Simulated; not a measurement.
# Calculated records

Some values are withheld and marked by numbers in brackets.

```json
{"subject": "Lattice dynamics of KNaLi2S2 (built on the sites of a database entry of KLiS)", "lattice_ang": [[4.1352, 0.0, 0.0], [0.0, 4.1352, 0.0], [0.0, 0.0, 6.8049]], "atoms": [["Na", 0.5, 0.0, 0.6708], ["K", 1.0, 0.5, 0.3481], ["Li", 0.5, 0.5, 0.9968], ["Li", 0.0, 0.0, 0.9968], ["S", 0.5, 0.0, 0.1919], ["S", 0.0, 0.5, 0.7956]], "method": "DFT PBEsol, scalar-relativistic, plane waves, PAW", "program": "unnamed code", "settings_of_one_run": "cutoff 420 eV, 6×6×4 k-mesh, 2×2×1 q-mesh, fixed occupations", "cost": "5 runs, 90 s in all on 8 threads of Intel Xeon Platinum 8488C (Sapphire Rapids), shared host (the runs of this entry)", "notes": "The structure was built from a prototype and need not be the compound’s stable phase. The program’s warnings: phonon interpolation lacks quadrupole term. The q mesh is too sparse to interpolate, so only the solved wavevectors are given. The program warns that the interpolation holds no quadrupole term, so branches close to Γ can be off in this crystal. The starting cell was built on a prototype and not taken from a measurement, so the phase need not exist. With the field response the log warns that the k mesh is coarse for the force constants too, so the frequencies may not be converged. These are harmonic frequencies at zero temperature: anharmonic shifts, linewidths and thermal expansion are left out.", "results": {"space_group_after_relaxation_within_0p01_a": "P4mm", "volume_per_atom": "19.4 Å³", "gap_on_the_k_mesh": "2.72 eV", "highest_optical_mode_at_the_zone_centre_no_lo_to_term": "[2]", "top_of_the_zone_centre_spectrum_with_the_field": "[1]", "lowest_optical_zone_centre_mode": "103 cm⁻¹", "mean_high_frequency_dielectric_constant": "3.90", "mean_static_dielectric_constant": "10.6", "largest_born_charge_third_of_the_trace": "-2.01 e", "lowest_mode_on_the_q_mesh_acoustic_modes_at_gamma_apart": "65.9 cm⁻¹", "imaginary_modes_on_the_2x2x1_q_mesh": "none"}}
```

**Question.** What are the withheld values?

[1] top of the zone-centre spectrum with the field (KNaLi2S2 (built on the sites of a database entry of KLiS)): 449 cm⁻¹. With the macroscopic field of the longitudinal modes the top of the zone-centre spectrum lies at 449 cm⁻¹, against 424 cm⁻¹ without it.
[2] highest optical mode at the zone centre (no LO-TO term) (KNaLi2S2 (built on the sites of a database entry of KLiS)): 424 cm⁻¹. Without the field, the optical modes at Γ span 103 to 424 cm⁻¹.

[Logs are printed without paths, hosts, clocks, repeated set-up lines and the standing remarks that a program may print on its own settings, such as how far it seeks lower states.]

[Hosts, paths, dates, database ids (printed as entryN), source tags and the programs' standing remarks are cut or masked in the printed files.]
